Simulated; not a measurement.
# A GaSb/InP heterostructure: alignment and tunnelling, part 2 of 2

Is the second crystal in GaSb/InP a barrier for electrons, for holes, or both? The lead is GaSb zinc blende(001) and the layer set into it InP zinc blende(001), on a common net of side 4.306 Å (-2.1 % and +2.2 % against typed lattice constants near PBE's). Layer spacings come from each crystal relaxed along the normal on that net, and the joins take bond lengths estimated from both crystals. The first steps treat the bulk crystals alone. r2SCAN has lattice constants of its own, so the true strain differs.

r2SCAN DFT, plane waves, PAW files (the session's first sound run).

So far, slowest decay in the lead, at its filling level (Å⁻¹): step 6 (T(E) of the stack, stack GaSb 12 / InP 2, barrier thickness …) 0.0294.

### 8. T(E) of the stack, stack GaSb 12 / InP 8, barrier thickness 10.93 Å

System of this step: GaSb (12) / InP (8). The cell holds 20 atoms: 6 Ga, 6 Sb, 4 In and 4 P. Cell: a = 4.306 Å, b = 4.306 Å, c = 29.776 Å, α = 90.0°, β = 90.0°, γ = 90.0°. Regions: 0: GaSb, 12 atoms (6 Ga and 6 Sb); 1: InP, 8 atoms (4 In and 4 P). The structure's axis is c.

The input, input.yaml:

```yaml
crystal:
  lattice:
    - [4.306, 0.0, 0.0]
    - [0.0, 4.306, 0.0]
    - [0.0, 0.0, 29.775747128]
  atoms:
    - { symbol: Ga, position: [0.0, 0.0, 0.0] }
    - { symbol: Sb, position: [0.5, 0.0, 0.0517324608] }
    - { symbol: Ga, position: [0.5, 0.5, 0.1034649216] }
    - { symbol: Sb, position: [0.0, 0.5, 0.1551973824] }
    - { symbol: Ga, position: [0.0, 0.0, 0.2069298432] }
    - { symbol: Sb, position: [0.5, 0.0, 0.258662304] }
    - { symbol: Ga, position: [0.5, 0.5, 0.3103947648] }
    - { symbol: Sb, position: [0.0, 0.5, 0.3621272256] }
    - { symbol: Ga, position: [0.0, 0.0, 0.4138596864] }
    - { symbol: Sb, position: [0.5, 0.0, 0.4655921472] }
    - { symbol: Ga, position: [0.5, 0.5, 0.517324608] }
    - { symbol: Sb, position: [0.0, 0.5, 0.5690570688] }
    - { symbol: In, position: [0.0, 0.0, 0.6330223271] }
    - { symbol: P, position: [0.5, 0.0, 0.6808748694] }
    - { symbol: In, position: [0.5, 0.5, 0.7287274117] }
    - { symbol: P, position: [0.0, 0.5, 0.7765799541] }
    - { symbol: In, position: [0.0, 0.0, 0.8244324964] }
    - { symbol: P, position: [0.5, 0.0, 0.8722850388] }
    - { symbol: In, position: [0.5, 0.5, 0.9201375811] }
    - { symbol: P, position: [0.0, 0.5, 0.9679901234] }
kpoints:
  mp_grid: { grid: [6, 6, 1] }
scf:
  occupations: { method: fermi_dirac, width: 0.02585 }
  max_iter: 120
hamiltonian:
  xc: r2scan
output:
  eigenvalues: true
  transmission:
    leads: [[5, 7]]
    kpoints: [[0.0, 0.0]]
    e_range: [-1.73, 2.27]
    de: 0.05
  write_potential: true
  write_density: true
  volumetric_format: npy
```

On the command line:

```
> dft run input.yaml --threads 4 --pin off --max-ram 10240MiB --backend cpu --events-out ev --progress --plain --runs-dir out
```

The job ended after 88 s (4 threads of Arm Neoverse V2, shared host; peak memory 3.4 GiB).

At the listed wavevectors the lead's channels close after -0.08 eV and open again at +0.42 eV (grid energies). At +0.62 eV, 0.2 eV over the upper of these grid energies, the mean transmission is 0.51, and at -0.28 eV it is 0.29. In the worse lead the potential repeats within 45 meV, which the program flags as too much for a lead, so the lead is short or a field runs through it.

### 9. T(E) of the stack, stack GaSb 12 / InP 10, barrier thickness 13.78 Å

System of this step: GaSb (12) / InP (10). The cell holds 22 atoms: 6 Ga, 6 Sb, 5 In and 5 P. Its edges and angles: a = 4.306 Å, b = 4.306 Å, c = 32.767 Å, α = 86.2°, β = 86.2°, γ = 90.0°. Regions: 0: GaSb, 12 atoms (6 Ga and 6 Sb); 1: InP, 10 atoms (5 In and 5 P). The structure's axis is c.

The input, input.yaml:

```yaml
crystal:
  lattice:
    - [4.306, 0.0, 0.0]
    - [0.0, 4.306, 0.0]
    - [2.153, 2.153, 32.6254375283]
  atoms:
    - { symbol: Ga, position: [0.0, 0.0, 0.0] }
    - { symbol: Sb, position: [0.4763930726, -0.0236069274, 0.0472138548] }
    - { symbol: Ga, position: [0.4527861452, 0.4527861452, 0.0944277097] }
    - { symbol: Sb, position: [-0.0708207822, 0.4291792178, 0.1416415645] }
    - { symbol: Ga, position: [-0.0944277097, -0.0944277097, 0.1888554193] }
    - { symbol: Sb, position: [0.3819653629, -0.1180346371, 0.2360692741] }
    - { symbol: Ga, position: [0.3583584355, 0.3583584355, 0.283283129] }
    - { symbol: Sb, position: [-0.1652484919, 0.3347515081, 0.3304969838] }
    - { symbol: Ga, position: [-0.1888554193, -0.1888554193, 0.3777108386] }
    - { symbol: Sb, position: [0.2875376533, -0.2124623467, 0.4249246934] }
    - { symbol: Ga, position: [0.2639307259, 0.2639307259, 0.4721385483] }
    - { symbol: Sb, position: [-0.2596762015, 0.2403237985, 0.5193524031] }
    - { symbol: In, position: [-0.2888652868, -0.2888652868, 0.5777305736] }
    - { symbol: P, position: [0.189298298, -0.310701702, 0.621403404] }
    - { symbol: In, position: [0.1674618828, 0.1674618828, 0.6650762344] }
    - { symbol: P, position: [-0.3543745324, 0.1456254676, 0.7087490648] }
    - { symbol: In, position: [-0.3762109476, -0.3762109476, 0.7524218952] }
    - { symbol: P, position: [0.1019526372, -0.3980473628, 0.7960947256] }
    - { symbol: In, position: [0.080116222, 0.080116222, 0.839767556] }
    - { symbol: P, position: [-0.4417201932, 0.0582798068, 0.8834403865] }
    - { symbol: In, position: [-0.4635566084, -0.4635566084, 0.9271132169] }
    - { symbol: P, position: [0.0146069764, -0.4853930236, 0.9707860473] }
kpoints:
  mp_grid: { grid: [6, 6, 1] }
scf:
  occupations: { method: fermi_dirac, width: 0.02585 }
  max_iter: 120
hamiltonian:
  xc: r2scan
output:
  eigenvalues: true
  dos: { projected: true, e_range: [-5, 7], de: 0.05 }
  transmission:
    leads: [[5, 7]]
    kpoints: [[0.0, 0.0]]
    e_range: [-1.73, 2.27]
    de: 0.05
  write_potential: true
  write_density: true
  volumetric_format: npy
checkpoint:
  write: b10.run
  compress: false
  write_wavefunctions: false
```

The job ended after 2.3 min (4 threads; peak memory 4.2 GiB; 9 min of CPU time).

At the listed wavevectors the lead's channels close after -0.08 eV and open again at +0.42 eV (grid energies). At +0.62 eV, 0.2 eV over the upper of these grid energies, the mean transmission is 0.51, and at -0.28 eV it is 0.22. In the worse lead the potential repeats within 48 meV, which the program flags as too much for a lead, so the lead is short or a field runs through it.

### 10. Side by side

Times are for 4 threads of Arm Neoverse V2, shared host. Results by setting:

```csv
no.,barrier thickness (Å),potential step in the lower lead (meV),time,memory (GiB)
1,2.38,33.8,63 s,2.4
2,8.08,43.9,97 s,3.2
3,10.93,45,88 s,3.4
4,13.78,47.6,2.3 min,4.2
```

The runs together. Transmission, mean over the listed wavevectors against energy, zero at the Fermi level:

```csv
energy (eV),2.38,8.08,10.93,13.78
-1.580,1.43,1.59,2.28,1.30
-1.530,1.45,1.47,2.84,1.37
-1.380,1.50,1.27,1.71,2.20
-1.330,1.51,1.23,1.46,2.94
-1.180,1.56,1.16,1.17,1.27
-0.980,1.62,1.10,1.06,1.05
-0.780,1.68,1.04,0.990,0.974
-0.580,1.70,0.924,0.832,0.777
-0.380,1.65,0.662,0.508,0.412
-0.180,1.10,0.161,0.0883,0.0630
0.020,0,0,0,0
0.220,0,0,0,0
0.420,0.402,0.342,0.123,0.0591
0.620,0.980,0.742,0.509,0.510
0.670,0.994,0.827,0.592,0.631
0.820,0.838,0.974,0.458,0.745
1.020,0.0252,0.402,0.680,0.782
1.170,0.805,0.822,0.872,1.01
1.220,0.777,0.919,0.748,0.969
1.320,0.656,1.07,0.987,1.11
1.420,0.412,0.951,1.36,1.23
1.470,0.684,1.06,1.46,1.09
1.620,0.822,0.960,1.38,0.998
1.670,0.830,0.909,1.45,1.01
1.720,0.821,0.859,1.54,1.05
1.820,0.707,0.729,1.18,1.28
1.870,0.490,0.586,0.943,1.45
2.020,0.928,0.00701,0.356,0.102
2.070,0.933,0.0360,0.255,0.143
2.220,0.0360,0.160,0.00162,0.156
```

### 11. Aligning the bands

This step: Band offsets by the line-up of averaged potentials, r2SCAN DFT, plane waves, PAW files.

The middles of both crystals in the thickest stack are taken as bulk-like. The averaged potential there ties each bulk run's band edges to one scale.

The input, align.yaml:

```yaml
offset:
  left: { bulk: { run: GaSb.run }, window: [5.573, 11.735], period: 3.0807 }
  right: { bulk: { run: InP.run }, window: [22.729, 27.321], period: 2.8497 }
  interface: { run: b10.run, axis: 3 }
```

On the command line:

```
> dft align-bands align.yaml -- --threads 4 --pin off
```

It took 20 s on 4 threads.

This step gave:

| Quantity | Value |
| --- | --- |
| valence-band offset | -0.6328 eV |
| conduction-band offset | -0.4155 eV |
| line-up of the mean potentials | -1.400 eV |
| climb of the potential across the left window | -0.03556 eV |
| climb of the potential across the right window | 0.06038 eV |

The valence offset is -0.63 eV. The program warns that the averaged potential varies by up to 0.060 eV inside a window, over its limit of 0.03 eV, so these middles are not quite bulk-like. The climbs have opposite signs, a built-in field, so the offset depends on where the windows lie. By hand: the valence edge lies +2.461 eV from the mean potential in the first crystal and +3.229 eV in the second, and the means differ by -1.400 eV across the join, so the offset is (+3.229) − (+2.461) + (-1.400) = -0.633 eV.

### 12. The alignment as a diagram

This step: Band alignment, r2SCAN DFT, plane waves, PAW files.

No new run: the edges on one scale.

Band alignment, in eV, zero at the valence edge of the left side:

```csv
,conduction bottom,valence top
GaSb (r2SCAN),0.46,0.00
InP (r2SCAN),0.04,-0.63
```

### 13. Relaxing the interfaces

This step: r2SCAN DFT, plane waves, PAW files.

The stack is relaxed at a fixed cell, since the spacings at the joins were only estimated. The total length stays as laid. The atoms in the middle of the lead are held.

input.yaml: that of step 9 with these lines changed.

```diff
@@ -31,3 +31,3 @@
 scf:
-  occupations: { method: fermi_dirac, width: 0.02585 }
+  occupations: { method: fixed }
   max_iter: 120
@@ -35,16 +35,7 @@
   xc: r2scan
+relax:
+  f_tol: 0.03
+  max_steps: 40
+  constraints: [{ sites: [2, 3, 4, 5, 6, 7, 8, 9] }]
 output:
-  eigenvalues: true
-  dos: { projected: true, e_range: [-5, 7], de: 0.05 }
-  transmission:
-    leads: [[5, 7]]
-    kpoints: [[0.0, 0.0]]
-    e_range: [-1.73, 2.27]
-    de: 0.05
-  write_potential: true
-  write_density: true
-  volumetric_format: npy
-checkpoint:
-  write: b10.run
-  compress: false
-  write_wavefunctions: false
+  forces: true
```

On the command line:

```
> dft run input.yaml --threads 4 --pin off --max-ram 10240MiB --backend cpu --events-out ev --progress --plain --runs-dir out
```

Elapsed: 11 min, on 4 threads; peak memory 3.9 GiB.

Residual by cycle:

cycle, log10 residual and a bar from the least value:
```
        1       -0.4 ##############################
       12       -2.3 
       23       -2.3 
       33       -2.1 ####
       44       -2.1 ####
       55       -2.1 ####
       66       -2.1 ####
       77       -2.1 ####
       88       -2.1 ####
       98       -2.2 ##
      109       -2.3 
      120       -2.0 ####
```

The run stopped without converging, so none of its numbers is a property of the system.

After 120 cycles the residual stands at 0.0091, against 0.0084 at cycle 61 and a least value of 0.0042. The cap of 120 cycles in the input ended the loop.

The program's message: “Error: did not converge after 120 iterations: dr2 = 9.09e-3 (threshold 2.25e-5), under the density mixer `msr1`, which `scf.mixing.algorithm: auto` chose by the deck's other keys (type `scf.mixing.alg …”

### 14. A repeat with changed settings: accuracy = "high" and basis.ecutwfc = "29.4 Ry"

This step: r2SCAN DFT, plane waves, PAW files; ballistic transmission by layer matching, the first crystal as both leads; changed: accuracy = "high", basis.ecutwfc = "29.4 Ry".

System of this step: GaSb (12) / InP (2). The cell holds 14 atoms: 6 Ga, 6 Sb, 1 In and 1 P. Cell: a = 4.306 Å, b = 4.306 Å, c = 21.444 Å, α = 84.2°, β = 84.2°, γ = 90.0°. Regions: 0: GaSb, 12 atoms (6 Ga and 6 Sb); 1: InP, 2 atoms (1 In and 1 P). The structure's axis is c.

This run repeats an earlier one, its twin (the barrier run, GaSb 12 / InP 2), with two settings changed (accuracy, basis.ecutwfc; files written aside). It is meant to test how the run responds and whether the cutoff is converged. Where the input is shown as a difference, that is against the step before, not the twin.

The input, input.yaml:

```yaml
crystal:
  lattice:
    - [4.306, 0.0, 0.0]
    - [0.0, 4.306, 0.0]
    - [2.153, 2.153, 21.2266759271]
  atoms:
    - { symbol: Ga, position: [0.0, 0.0, 0.0] }
    - { symbol: Sb, position: [0.4637161118, -0.0362838882, 0.0725677763] }
    - { symbol: Ga, position: [0.4274322237, 0.4274322237, 0.1451355527] }
    - { symbol: Sb, position: [-0.1088516645, 0.3911483355, 0.217703329] }
    - { symbol: Ga, position: [-0.1451355527, -0.1451355527, 0.2902711054] }
    - { symbol: Sb, position: [0.3185805592, -0.1814194408, 0.3628388817] }
    - { symbol: Ga, position: [0.282296671, 0.282296671, 0.435406658] }
    - { symbol: Sb, position: [-0.2539872172, 0.2460127828, 0.5079744344] }
    - { symbol: Ga, position: [-0.2902711054, -0.2902711054, 0.5805422107] }
    - { symbol: Sb, position: [0.1734450065, -0.3265549935, 0.653109987] }
    - { symbol: Ga, position: [0.1371611183, 0.1371611183, 0.7256777634] }
    - { symbol: Sb, position: [-0.3991227699, 0.1008772301, 0.7982455397] }
    - { symbol: In, position: [-0.4439864443, -0.4439864443, 0.8879728885] }
    - { symbol: P, position: [0.0224509479, -0.4775490521, 0.9550981042] }
kpoints:
  mp_grid: { grid: [6, 6, 1] }
scf:
  occupations: { method: fermi_dirac, width: 0.02585 }
  max_iter: 120
hamiltonian:
  xc: r2scan
output:
  eigenvalues: true
  transmission:
    leads: [[5, 7]]
    kpoints: [[0.0, 0.0]]
    e_range: [-1.73, 2.27]
    de: 0.05
  write_potential: true
  write_density: true
  volumetric_format: npy
accuracy: high
basis:
  ecutwfc: "29.4 Ry"
```

Wall time 47 s (4 threads); peak memory 2 GiB; 3.1 min of CPU time.

This step gave:

| Property | Result |
| --- | --- |
| free energy | -68110.3615 eV |
| Fermi energy | 7.631 eV |
| potential step in the lower lead | 33.9 meV |

One spin. The transmission, mean over the listed wavevectors by energy, zero at the Fermi level:

```csv
energy (eV),"transmission, mean over the listed wavevectors"
-1.73,1.38
-1.58,1.43
-1.43,1.48
-1.33,1.51
-1.18,1.56
-1.03,1.61
-0.88,1.65
-0.78,1.68
-0.63,1.70
-0.58,1.70
-0.48,1.69
-0.33,1.60
-0.23,1.38
-0.08,0
0.02,0
0.07,0
0.22,0
0.32,0
0.47,0.666
0.62,0.980
0.67,0.994
0.77,0.926
0.87,0.702
1.02,0.0250
1.12,0.805
1.17,0.805
1.32,0.655
1.42,0.411
1.57,0.798
1.67,0.830
1.72,0.820
1.87,0.486
1.97,0.864
2.07,0.933
2.12,0.866
2.27,0.496
```

The mean transmission between -1.73 and +2.27 eV is 0.953 against 0.952 in the twin: no change within 1 %, at 0.75 times the CPU time.

### 15. What came out

```yaml
valence_band_offset_barrier_less_lead: -0.633 eV
conduction_band_offset_barrier_less_lead: -0.415 eV
```

In words: On joins as laid the valence offset is -0.63 eV and the conduction offset -0.42 eV. The gaps are staggered (type II): the layer blocks holes and collects electrons. The averaged potential climbs by up to 0.060 eV across a window, a built-in field, so the offset depends on where it is read. The offsets join the lowest edges, whatever their valley, so carriers of one wavevector can meet a higher barrier. r2SCAN still narrows gaps, if less than LDA and GGA do, and that error enters the offsets. The transmission is the mean over the listed wavevectors alone, without spin-orbit coupling.

[Logs are printed without paths, hosts, clocks, repeated set-up lines and the standing remarks that a program may print on its own settings, such as how far it seeks lower states.]

[Hosts, paths, dates, database ids (printed as entryN), source tags and the programs' standing remarks are cut or masked in the printed files.]
